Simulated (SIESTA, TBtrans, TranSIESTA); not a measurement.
# 5 atomic layers of AlAs(001), As-terminated, between Pt(100) leads: electron transport, part 3 of 4

Which level of theory is enough for the transmission of 5 atomic layers of AlAs(001), As-terminated, between Pt(100) leads? The current runs along the third cell vector; the first and last atoms are layers of the leads.

SIESTA 5.4.2, TranSIESTA 5.4.2 and TBtrans 5.4.2; PBE, numerical atomic orbitals (DZP), PseudoDojo norm-conserving files converted to PSML; other levels are named step by step (the session's first sound run).

So far. Step 2 (The electrode): SIESTA lists orbital radii in bohr. The longest on the lead's atoms, 6.39 bohr, is 3.38 Å, so two such orbitals overlap up to 6.77 Å; the nearest atoms of layers two apart are 10.12 Å apart. The projectors of the pseudopotentials let the Hamiltonian reach a little farther than the overlap. Step 3 (The junction at zero bias, case PBE, DZP): The open region is not held to a fixed charge; it ends 6.4e-4 electron under neutrality, which is small.

### Step 4. Transmission at zero bias, case PBE, DZP

This step: PBE, numerical atomic orbitals (DZP), PseudoDojo norm-conserving files converted to PSML; open system by non-equilibrium Green functions (TBtrans 5.4.2).

T(E) comes from the Green function of the saved Hamiltonian with both leads attached, energy by energy.

TBT.fdf reads:

```
TS.Voltage 0 eV
%block TBT.k
  14 0 0 0.0
  0 14 0 0.0
  0 0 1 0.0
%endblock TBT.k
%block TBT.Contour.line
  from -1.02 eV to 1.02 eV
  delta 0.04 eV
  method mid-rule
%endblock TBT.Contour.line
TBT.T.Bulk true
TBT.DOS.Gf true
TBT.T.Eig 0
TBT.Elecs.Eta 0.0001 eV
%include DEV.fdf
```

On the command line:

```sh
$ OMP_NUM_THREADS=1 mpirun -n 4 tbtrans TBT.fdf > dzp.tbt0.out
```

Output:

```text
[set-up: chosen lines alone; mixer, timer, moment and ruler lines and repeats of a warning are left out throughout]
                           *  WELCOME TO TBtrans  *
reinit: Reading from file TBT.fdf
reinit: System Label: DEV
tbt: Number of transport k-points = 100
tbt: Electronic temperature (reference)             =  300.0000 K
tbt: No applied bias
tbt:           >> Electrodes <<
tbt: >> Left
tbt:   Chemical shift                               =    0.000000 eV
tbt:   Electronic temperature                       =  300.000000 K
tbt:   Electrode self-energy imaginary Eta          =  0.1000E-03 eV
tbt: >> Right
tbt:   Chemical shift                               =    0.000000 eV
tbt:   Electronic temperature                       =  300.000000 K
tbt:   Electrode self-energy imaginary Eta          =  0.1000E-03 eV
ts:              >> TBtrans contour <<
 Left principal cell is perfect!
 Right principal cell is perfect!
Region (15): [A]-device
  [ 9 -- 23 ]
  [ 1 -- 8 ]
  [ 9 -- 14 ]
  [ 24 -- 31 ]
  [ 17 -- 23 ]
Region (3): [TRI] device region
tbt: [memory] sum of electrode and sparse: 12.664 MB
tbt: Estimated file size of DEV.TBT.nc: 11.235 MB
[...]
Currents (ensure entire Fermi function window):
Left -> Right, V [V] / I [A]:  0.00000     V /  0.00000     A
Left -> Right, V [V] / P [W]:  0.00000     V /  0.00000     W
```

The job ended after 8.3 min (4 MPI ranks of Arm Neoverse V1, shared host; peak memory 0.23 GiB).

This step gave:

```
transmission at the Fermi level : 0.4429
open channels of the lead       : 4.118
conductance                     : 0.4508 G₀
conductance per area            : 2.22e14 S/m²
```

One spin. Table of transmission by energy, zero at the Fermi level:

```
energy (eV)  transmission
     -1.000         0.161
     -0.920         0.172
     -0.880         0.172
     -0.800         0.223
     -0.720         0.273
     -0.640         0.283
     -0.600         0.305
     -0.520         0.360
     -0.440         0.340
     -0.360         0.379
     -0.320         0.415
     -0.240         0.428
     -0.160         0.488
     -0.120         0.491
     -0.040         0.431
      0.000         0.443
      0.040         0.465
      0.120         0.442
      0.160         0.449
      0.240         0.472
      0.320         0.400
      0.360         0.370
      0.440         0.372
      0.520         0.327
      0.600         0.320
      0.640         0.333
      0.720         0.405
      0.800         0.448
      0.880         0.426
      0.920         0.399
      1.000         0.393
```

At the mean Fermi level; k in fractions of b1, b2. Transmission by k, the first 40 of 100 rows:

```
      k1       k2    weight         t
 -0.4286        0    0.0102    0.4926
 -0.3571        0    0.0102    0.5266
 -0.2857        0    0.0102    0.6026
 -0.2143        0    0.0102    0.6656
 -0.1429        0    0.0102     0.592
-0.07143        0    0.0102    0.4907
       0        0  0.005102     0.677
     0.5        0  0.005102    0.4871
 -0.4286  0.07143    0.0102    0.5485
 -0.3571  0.07143    0.0102    0.5986
 -0.2857  0.07143    0.0102     0.578
 -0.2143  0.07143    0.0102    0.9271
 -0.1429  0.07143    0.0102    0.1559
-0.07143  0.07143    0.0102     0.275
       0  0.07143    0.0102    0.4905
 0.07143  0.07143    0.0102     0.275
  0.1429  0.07143    0.0102    0.1559
  0.2143  0.07143    0.0102    0.9271
  0.2857  0.07143    0.0102     0.578
  0.3571  0.07143    0.0102    0.5986
  0.4286  0.07143    0.0102    0.5485
     0.5  0.07143    0.0102    0.5343
 -0.4286   0.1429    0.0102    0.3028
 -0.3571   0.1429    0.0102     0.218
 -0.2857   0.1429    0.0102    0.5886
 -0.2143   0.1429    0.0102    0.9092
 -0.1429   0.1429    0.0102     0.769
-0.07143   0.1429    0.0102    0.1508
       0   0.1429    0.0102    0.5877
 0.07143   0.1429    0.0102    0.1508
  0.1429   0.1429    0.0102     0.769
  0.2143   0.1429    0.0102    0.9092
  0.2857   0.1429    0.0102    0.5886
  0.3571   0.1429    0.0102     0.218
  0.4286   0.1429    0.0102    0.3028
     0.5   0.1429    0.0102    0.2796
 -0.4286   0.2143    0.0102  0.001732
 -0.3571   0.2143    0.0102    0.1592
 -0.2857   0.2143    0.0102    0.5258
 -0.2143   0.2143    0.0102    0.8702
```

Mulliken DOS an atom, one spin over height of the atomic layer and energy from the Fermi level.

Values in states/eV, 22 rows by 10 columns, each cell a mean:
```
0.16 0.19 0.26 0.14 0.09 0.14 0.26 0.19 0.15 0.13
0.17 0.20 0.24 0.13 0.09 0.13 0.23 0.20 0.16 0.14
0.18 0.21 0.22 0.12 0.08 0.12 0.22 0.20 0.18 0.17
0.30 0.32 0.46 0.20 0.11 0.13 0.23 0.22 0.21 0.21
0.23 0.23 0.24 0.13 0.08 0.13 0.24 0.23 0.22 0.17
0.20 0.21 0.17 0.10 0.07 0.10 0.17 0.21 0.19 0.15
0.28 0.27 0.22 0.14 0.08 0.14 0.22 0.27 0.26 0.21
0.44 0.37 0.23 0.15 0.09 0.15 0.24 0.41 0.44 0.44
0.51 0.44 0.24 0.16 0.09 0.16 0.24 0.48 0.50 0.57
0.74 0.51 0.20 0.15 0.08 0.15 0.20 0.51 0.73 0.86
0.84 0.55 0.17 0.15 0.08 0.15 0.17 0.55 0.78 1.03
1.01 0.62 0.17 0.17 0.08 0.17 0.18 0.62 0.94 1.19
1.19 0.71 0.17 0.18 0.09 0.18 0.17 0.70 1.09 1.32
1.17 0.72 0.15 0.17 0.08 0.17 0.15 0.71 1.10 1.20
0.99 0.64 0.14 0.16 0.08 0.16 0.14 0.63 0.91 0.88
0.89 0.61 0.14 0.15 0.07 0.15 0.14 0.61 0.83 0.70
0.87 0.63 0.13 0.15 0.07 0.15 0.13 0.62 0.82 0.68
0.86 0.61 0.13 0.14 0.06 0.14 0.13 0.60 0.79 0.69
0.76 0.61 0.12 0.14 0.06 0.14 0.12 0.61 0.72 0.54
0.66 0.60 0.11 0.12 0.06 0.12 0.11 0.60 0.64 0.51
0.64 0.61 0.11 0.10 0.05 0.10 0.11 0.61 0.62 0.56
0.69 0.68 0.12 0.10 0.05 0.10 0.12 0.68 0.68 0.61
```
Columns: height of the atomic layer (Å) from 8.93 to 24.2 (not evenly spaced); rows upwards: energy from the Fermi level (eV) from -1 to 1.

One spin. Open channels of the lead against energy, zero at the Fermi level:

energy (eV), open channels of the lead and a bar from the least value:
```
   -1.000       3.94 #####################
   -0.920       3.94 #####################
   -0.880       3.98 #####################
   -0.800       3.92 #####################
   -0.720       4.00 #####################
   -0.640       4.12 ######################
   -0.600       4.26 ########################
   -0.520       4.26 ########################
   -0.440       4.26 ########################
   -0.360       4.38 #########################
   -0.320       4.53 ##########################
   -0.240       4.79 ############################
   -0.160       4.99 ##############################
   -0.120       4.89 #############################
   -0.040       4.44 #########################
    0.000       4.12 ######################
    0.040       3.74 ###################
    0.120       3.07 #############
    0.160       2.80 ###########
    0.240       2.45 ########
    0.320       2.37 #######
    0.360       1.88 ###
    0.440       1.87 ###
    0.520       1.58 
    0.600       1.62 
    0.640       1.70 #
    0.720       1.78 ##
    0.800       1.70 #
    0.880       1.70 #
    0.920       1.70 #
    1.000       1.70 #
```

One spin; device region. The density of states, device by energy, zero at the Fermi level; read off at these points:

energy (eV), density of states, device (states/eV) and a bar from the least value:
```
   -1.000        7.7 ##################
   -0.960        6.9 ###############
   -0.880        6.6 ##############
   -0.840        6.6 ##############
   -0.800        6.5 ##############
   -0.720        6.8 ###############
   -0.680        7.1 ################
   -0.640        7.9 ###################
   -0.560        8.0 ###################
   -0.520        7.9 ###################
   -0.440        7.7 ##################
   -0.400        8.2 ####################
   -0.360        8.3 ####################
   -0.280        9.3 ########################
   -0.240       10.7 ############################
   -0.200       11.0 #############################
   -0.160       11.2 ##############################
   -0.120       10.5 ############################
   -0.080       10.4 ###########################
   -0.040        9.3 ########################
    0.000        8.5 #####################
    0.040        7.9 ###################
    0.080        8.4 #####################
    0.120        8.3 ####################
    0.200        5.8 ###########
    0.240        5.8 ############
    0.280        6.2 #############
    0.360        3.9 #####
    0.400        3.4 ###
    0.440        3.3 ###
    0.520        2.4 
    0.560        2.6 #
    0.640        4.1 ######
    0.680        2.6 #
    0.720        4.6 #######
    0.800        2.7 #
    0.840        2.4 
    0.880        2.6 #
    0.960        2.4 
    1.000        2.7 #
```

The conductance is 0.451 G0. By hand: With G0 = 2e²/h = 77.48 µS, G = 0.451 × 77.48 µS = 34.9 µS, a resistance of 28.6 kΩ a cell. Per area that is a resistance of 0.00451 Ω µm², or 4.02 fΩ m² once the contact resistance of the lead's 4.101 channels (thermal mean) is taken off.

### Step 5. Self-consistent junction, 0 V, case periodic cell

This step: PBE, numerical atomic orbitals (DZP), PseudoDojo norm-conserving files converted to PSML; periodic run of the junction (SIESTA 5.4.2).

Changed here: periodic cell. A periodic run needs no contour and no self-energies in its cycle; at zero bias it agrees with the open one where the leads screen well.

DEV.fdf reads:

```
SystemLabel DEV
NumberOfAtoms 31
NumberOfSpecies 3
%block ChemicalSpeciesLabel
  1 78 Pt
  2 33 As
  3 13 Al
%endblock ChemicalSpeciesLabel
LatticeConstant 1.0 Ang
%block LatticeVectors
  3.970000 0.000000 0.000000
  0.000000 3.970000 0.000000
  0.000000 0.000000 33.104624
%endblock LatticeVectors
AtomicCoordinatesFormat Ang
%block AtomicCoordinatesAndAtomicSpecies
  0.000000 0.000000 0.992500 1
  1.985000 1.985000 0.992500 1
  1.985000 0.000000 2.977500 1
  0.000000 1.985000 2.977500 1
  0.000000 0.000000 4.962500 1
  1.985000 1.985000 4.962500 1
  1.985000 0.000000 6.947500 1
  0.000000 1.985000 6.947500 1
  0.000000 0.000000 8.932500 1
  1.985000 1.985000 8.932500 1
  1.985000 0.000000 10.917500 1
  0.000000 1.985000 10.917500 1
  0.000000 0.000000 12.642804 2
  1.985000 0.000000 14.101308 3
  1.985000 1.985000 15.559812 2
  0.000000 1.985000 17.018316 3
  0.000000 0.000000 18.476819 2
  1.985000 0.000000 20.202124 1
  0.000000 1.985000 20.202124 1
  0.000000 0.000000 22.187124 1
  1.985000 1.985000 22.187124 1
  1.985000 0.000000 24.172124 1
  0.000000 1.985000 24.172124 1
  0.000000 0.000000 26.157124 1
  1.985000 1.985000 26.157124 1
  1.985000 0.000000 28.142124 1
  0.000000 1.985000 28.142124 1
  0.000000 0.000000 30.127124 1
  1.985000 1.985000 30.127124 1
  1.985000 0.000000 32.112124 1
  0.000000 1.985000 32.112124 1
%endblock AtomicCoordinatesAndAtomicSpecies
XC.Functional GGA
XC.Authors PBE
PAO.BasisSize DZP
PAO.EnergyShift 0.01 Ry
PAO.SplitNorm 0.15
Mesh.Cutoff 300 Ry
ElectronicTemperature 300 K
Spin non-polarized
MaxSCFIterations 200
SCF.MustConverge true
SCF.DM.Tolerance 0.0001
SCF.H.Tolerance 0.001 eV
SCF.Mixer.Method Pulay
SCF.Mixer.Weight 0.05
SCF.Mixer.History 10
WriteMullikenPop 1
%block kgrid.MonkhorstPack
  8 0 0 0.0
  0 8 0 0.0
  0 0 2 0.0
%endblock kgrid.MonkhorstPack
%block TS.Elecs
  Left
  Right
%endblock TS.Elecs
%block TS.Elec.Left
  HS ELEC.TSHS
  DM-init bulk
  chemical-potential Left
  semi-inf-direction -A3
  electrode-position 1
  bulk true
  Eta 0.0001 eV
  Out-of-core true
  tbt.Out-of-core false
%endblock TS.Elec.Left
%block TS.Elec.Right
  HS ELEC.TSHS
  DM-init bulk
  chemical-potential Right
  semi-inf-direction +A3
  electrode-position end -1
  bulk true
  Eta 0.0001 eV
  Out-of-core true
  tbt.Out-of-core false
%endblock TS.Elec.Right
%block TS.ChemPots
  Left
  Right
%endblock TS.ChemPots
%block TS.ChemPot.Left
  mu V/2
  contour.eq
    begin
      C-Left
      T-Left
    end
%endblock TS.ChemPot.Left
%block TS.Contour.C-Left
  part circle
  from -120.0 eV + V/2 to -10 kT + V/2
  points 40
  method g-legendre
%endblock TS.Contour.C-Left
%block TS.Contour.T-Left
  part tail
  from prev to inf
  points 10
  method g-fermi
%endblock TS.Contour.T-Left
%block TS.ChemPot.Right
  mu -V/2
  contour.eq
    begin
      C-Right
      T-Right
    end
%endblock TS.ChemPot.Right
%block TS.Contour.C-Right
  part circle
  from -120.0 eV - V/2 to -10 kT - V/2
  points 40
  method g-legendre
%endblock TS.Contour.C-Right
%block TS.Contour.T-Right
  part tail
  from prev to inf
  points 10
  method g-fermi
%endblock TS.Contour.T-Right
TS.Elecs.Neglect.Principal true
TS.Contours.Eq.Pole 2.5 eV
%block TS.Contours.nEq
  neq
%endblock TS.Contours.nEq
%block TS.Contour.nEq.neq
  part line
  from -|V|/2 - 5 kT to |V|/2 + 5 kT
  delta 0.02 eV
  method mid-rule
%endblock TS.Contour.nEq.neq
Diag.ParallelOverK true
SaveElectrostaticPotential true
DM.UseSaveDM true
SolutionMethod diagon
TS.HS.Save true
```

On the command line:

```sh
$ OMP_NUM_THREADS=1 mpirun -n 4 siesta DEV.fdf > periodic.scf0.out
```

Output:

```text
[...]
initatomlists: Number of atoms, orbitals, and projectors:     31   574   922
siesta: k-grid: Number of k-points = 77
Attempting to read DM from file... Failed...
InitMesh: MESH = 48 x 48 x 360 = 829440
[...]
iscf     Eharris(eV)        E_KS(eV)     FreeEng(eV)     dDmax    Ef(eV) dHmax(eV)
[...]
scf:   30  -101146.300601  -101146.300607  -101146.412941  0.000086 -2.419777  0.003463
   scf:   31  -101146.300605  -101146.300606  -101146.412943  0.000069 -2.419773  0.003169
   scf:   32  -101146.300603  -101146.300605  -101146.412943  0.000026 -2.419828  0.001967
   scf:   33  -101146.300607  -101146.300606  -101146.412944  0.000031 -2.419792  0.000774
[...]
SCF Convergence by DM+H criterion
max |DM_out - DM_in|         :     0.0000313034
max |H_out - H_in|      (eV) :     0.0007740358
SCF cycle converged after 33 iterations
siesta:         Total = -101146.300606
siesta:         Fermi =      -2.419792
Job completed
```

It took 9 min on 4 MPI ranks; peak memory 1.4 GiB.

Counted from each run's Fermi level, the end layer's on-site energies lie 0.0058 eV from those of the bulk electrode, a small step on average. The largest force on an atom between the electrode layers is 1.2 eV/Å, so this geometry lies well off its minimum at this level.

### Step 6. T(E) at 0 V, case periodic cell

This step: PBE, numerical atomic orbitals (DZP), PseudoDojo norm-conserving files converted to PSML; Hamiltonian of the periodic cell between leads' self-energies (TBtrans 5.4.2).

Changes to TBT.fdf since step 4:

```diff
@@ -1,2 +1,3 @@
 TS.Voltage 0 eV
+TBT.HS DEV.TSHS
 %block TBT.k
```

On the command line:

```sh
$ OMP_NUM_THREADS=1 mpirun -n 4 tbtrans TBT.fdf > periodic.tbt0.out
```

Output:

```text
[set-up: chosen lines alone; mixer, timer, moment and ruler lines and repeats of a warning are left out throughout]
                           *  WELCOME TO TBtrans  *
reinit: Reading from file TBT.fdf
reinit: System Label: DEV
tbt: Number of transport k-points = 100
tbt: Electronic temperature (reference)             =  300.0000 K
tbt: No applied bias
tbt:           >> Electrodes <<
tbt: >> Left
tbt:   Chemical shift                               =    0.000000 eV
tbt:   Electronic temperature                       =  300.000000 K
[...]
tbt:   Electronic temperature                       =  300.000000 K
tbt:   Electrode self-energy imaginary Eta          =  0.1000E-03 eV
ts:              >> TBtrans contour <<
 Left principal cell is perfect!
 Right principal cell is perfect!
Region (15): [A]-device
  [ 9 -- 23 ]
  [ 1 -- 8 ]
  [ 9 -- 14 ]
  [ 24 -- 31 ]
  [ 17 -- 23 ]
Region (3): [TRI] device region
tbt: [memory] sum of electrode and sparse: 12.664 MB
tbt: Estimated file size of DEV.TBT.nc: 11.235 MB
[...]
Currents (ensure entire Fermi function window):
Left -> Right, V [V] / I [A]:  0.00000     V /  0.00000     A
Left -> Right, V [V] / P [W]:  0.00000     V /  0.00000     W
```

Run time: 8.3 min. Hardware: 4 MPI ranks; peak memory 0.23 GiB.

One spin. Transmission against energy, zero at the Fermi level:

energy (eV), transmission and a bar from the least value:
```
   -1.000      0.162 
   -0.920      0.172 #
   -0.800      0.223 ######
   -0.720      0.273 ##########
   -0.600      0.305 #############
   -0.520      0.361 ##################
   -0.440      0.341 ################
   -0.320      0.416 #######################
   -0.240      0.427 ########################
   -0.160      0.489 ##############################
   -0.120      0.491 ##############################
   -0.040      0.431 ########################
    0.000      0.444 ##########################
    0.040      0.467 ############################
    0.160      0.450 ##########################
    0.240      0.472 ############################
    0.320      0.400 ######################
    0.440      0.374 ###################
    0.520      0.326 ###############
    0.600      0.320 ##############
    0.720      0.405 ######################
    0.800      0.447 ##########################
    0.920      0.398 ######################
    1.000      0.394 #####################
```

The conductance is 0.451 G0, within 0.5 % of that of the case PBE, DZP. Per area that is a resistance of 0.00451 Ω µm², or 4.01 fΩ m² once the contact resistance of the lead's 4.101 channels (thermal mean) is taken off.

### Step 7. The junction at zero bias, case basis DZ

This step: PBE, numerical atomic orbitals (DZ), PseudoDojo norm-conserving files converted to PSML; open system by non-equilibrium Green functions (TranSIESTA 5.4.2).

Changed here: basis DZ. A smaller basis is cheaper as a rule and a larger one more complete; the conductance shows what that is worth. The electrode was run again at this level first.

Changes to DEV.fdf since step 5:

```diff
@@ -50,3 +50,3 @@
 XC.Authors PBE
-PAO.BasisSize DZP
+PAO.BasisSize DZ
 PAO.EnergyShift 0.01 Ry
@@ -58,4 +58,6 @@
 SCF.MustConverge true
-SCF.DM.Tolerance 0.0001
-SCF.H.Tolerance 0.001 eV
+SCF.DM.Tolerance 0.002
+SCF.H.Tolerance 0.03 eV
+TS.SCF.DM.Tolerance 0.0001
+TS.SCF.H.Tolerance 2.205e-04 Ry
 SCF.Mixer.Method Pulay
@@ -153,3 +155,5 @@
 DM.UseSaveDM true
-SolutionMethod diagon
-TS.HS.Save true
+SolutionMethod transiesta
+TS.Voltage 0 eV
+TS.SCF.dQ.Converge false
+TS.Contours.nEq.Eta 0.005 eV
```

On the command line:

```sh
$ OMP_NUM_THREADS=1 mpirun -n 4 siesta DEV.fdf > dz.scf0.out
```

Output:

```text
[...]
initatomlists: Number of atoms, orbitals, and projectors:     31   471   922
siesta: k-grid: Number of k-points = 77
ts: Voltage                                         =    0.0000 Volts
Attempting to read DM, EDM from TSDE file... Failed...
Attempting to read DM from file... Failed...
InitMesh: MESH = 48 x 48 x 360 = 829440
[...]
iscf     Eharris(eV)        E_KS(eV)     FreeEng(eV)     dDmax    Ef(eV) dHmax(eV)
[...]
ts-scf:   12  -120887.914180  -120887.907197  -120887.907197  0.000781 -2.258418  0.022739
[...]
ts-scf:   14  -120887.902295  -120887.906602  -120887.906602  0.000171 -2.258418  0.003788
ts-q:   231.359   144.458    -0.380   144.458    -0.433  0.364E-02
ts-scf:   15  -120887.905132  -120887.905880  -120887.905880  0.000080 -2.258418  0.001335
[...]
SCF Convergence by DM+H criterion
max |DM_out - DM_in|         :     0.0000804393
max |H_out - H_in|      (eV) :     0.0013352307
     Q(TS) - Q(dev)          :     0.0036446210
SCF cycle converged after 15 iterations
Total charge                  [Q]  :    519.00364
Excess charge                [dQ]  :  3.64462E-03
siesta:         Total = -101116.485222
siesta:         Fermi =      -2.258418
Job completed
```

Wall time 8.3 min (4 MPI ranks); peak memory 1.1 GiB.

The open region is not held to a fixed charge; it ends 0.0036 electron over neutrality, which is small. The largest force on an atom between the electrode layers and over 3 Å from them is 1.2 eV/Å, so this geometry lies well off its minimum at this level.

(Continued in part 4 of 4.)

[Logs are printed without paths, hosts, clocks, repeated set-up lines and the standing remarks that a program may print on its own settings, such as how far it seeks lower states.]

[Hosts, paths, dates, database ids (printed as entryN), source tags and the programs' standing remarks are cut or masked in the printed files.]

[The hand estimate by Mott's formula is printed only where it lies within 25 % of the full integral.]
